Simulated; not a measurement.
```json
{"subject": "Si2Pb (built on the sites of a database entry of CaGe2): phonons and vibrational spectra", "lattice_ang": [[1.8668, 1.0778, 5.6061], [-1.8668, 1.0778, 5.6061], [-0.0, -2.1556, 5.6061]], "atoms": [["Pb", 1.0, 1.0, 1.0], ["Si", 0.8048, 0.8048, 0.8048], ["Si", 0.1952, 0.1952, 0.1952]], "method": "DFT PBEsol, scalar-relativistic, plane waves, PAW", "program": "unnamed code", "settings_of_one_run": "cutoff 420 eV, 15×15×15 k-mesh, 3×3×3 q-mesh, Methfessel-Paxton occupations, smearing width 0.2 eV", "cost": "5 runs, 36 min in all on 8 threads of Arm Neoverse N1, shared host (the runs of this entry)", "notes": "The structure was built from a prototype and need not be the compound’s stable phase. The program’s warnings: eigensolver not converged and phonon interpolation lacks quadrupole term. With no gap, or one that is small against the smearing, the frequencies hang on the k mesh and the smearing, most of all near Kohn anomalies. Spin-orbit coupling is left out, which can matter for the heavy elements here. A phonon run warned that its eigensolver left some bands unconverged in a pass. The starting cell was built on a prototype and not taken from a measurement, so the phase need not exist. These are harmonic frequencies at zero temperature: anharmonic shifts, linewidths and thermal expansion are left out.", "results": {"space_group_after_relaxation_within_0p01_a": "R-3m", "volume_per_atom": "22.6 Å³", "electronic_character": "no gap on this mesh", "highest_optical_mode_at_the_zone_centre_no_lo_to_term": "451 cm⁻¹", "lowest_optical_zone_centre_mode": "48.6 cm⁻¹", "lowest_mode_on_the_q_mesh_acoustic_modes_at_gamma_apart": "22.5 cm⁻¹", "highest_frequency_on_the_path_or_at_a_solved_wavevector": "451 cm⁻¹", "zero_point_energy_per_atom": "34.9 meV", "heat_capacity_at_300_k": "22.6 J/(mol atoms K)", "vibrational_entropy_at_300_k": "39.0 J/(mol atoms K)", "debye_temperature_second_moment": "449 K", "imaginary_modes_on_the_3x3x3_q_mesh": "none"}}
```

[Logs are printed without paths, hosts, clocks, repeated set-up lines and the standing remarks that a program may print on its own settings, such as how far it seeks lower states.]

[Hosts, paths, dates, database ids (printed as entryN), source tags and the programs' standing remarks are cut or masked in the printed files.]
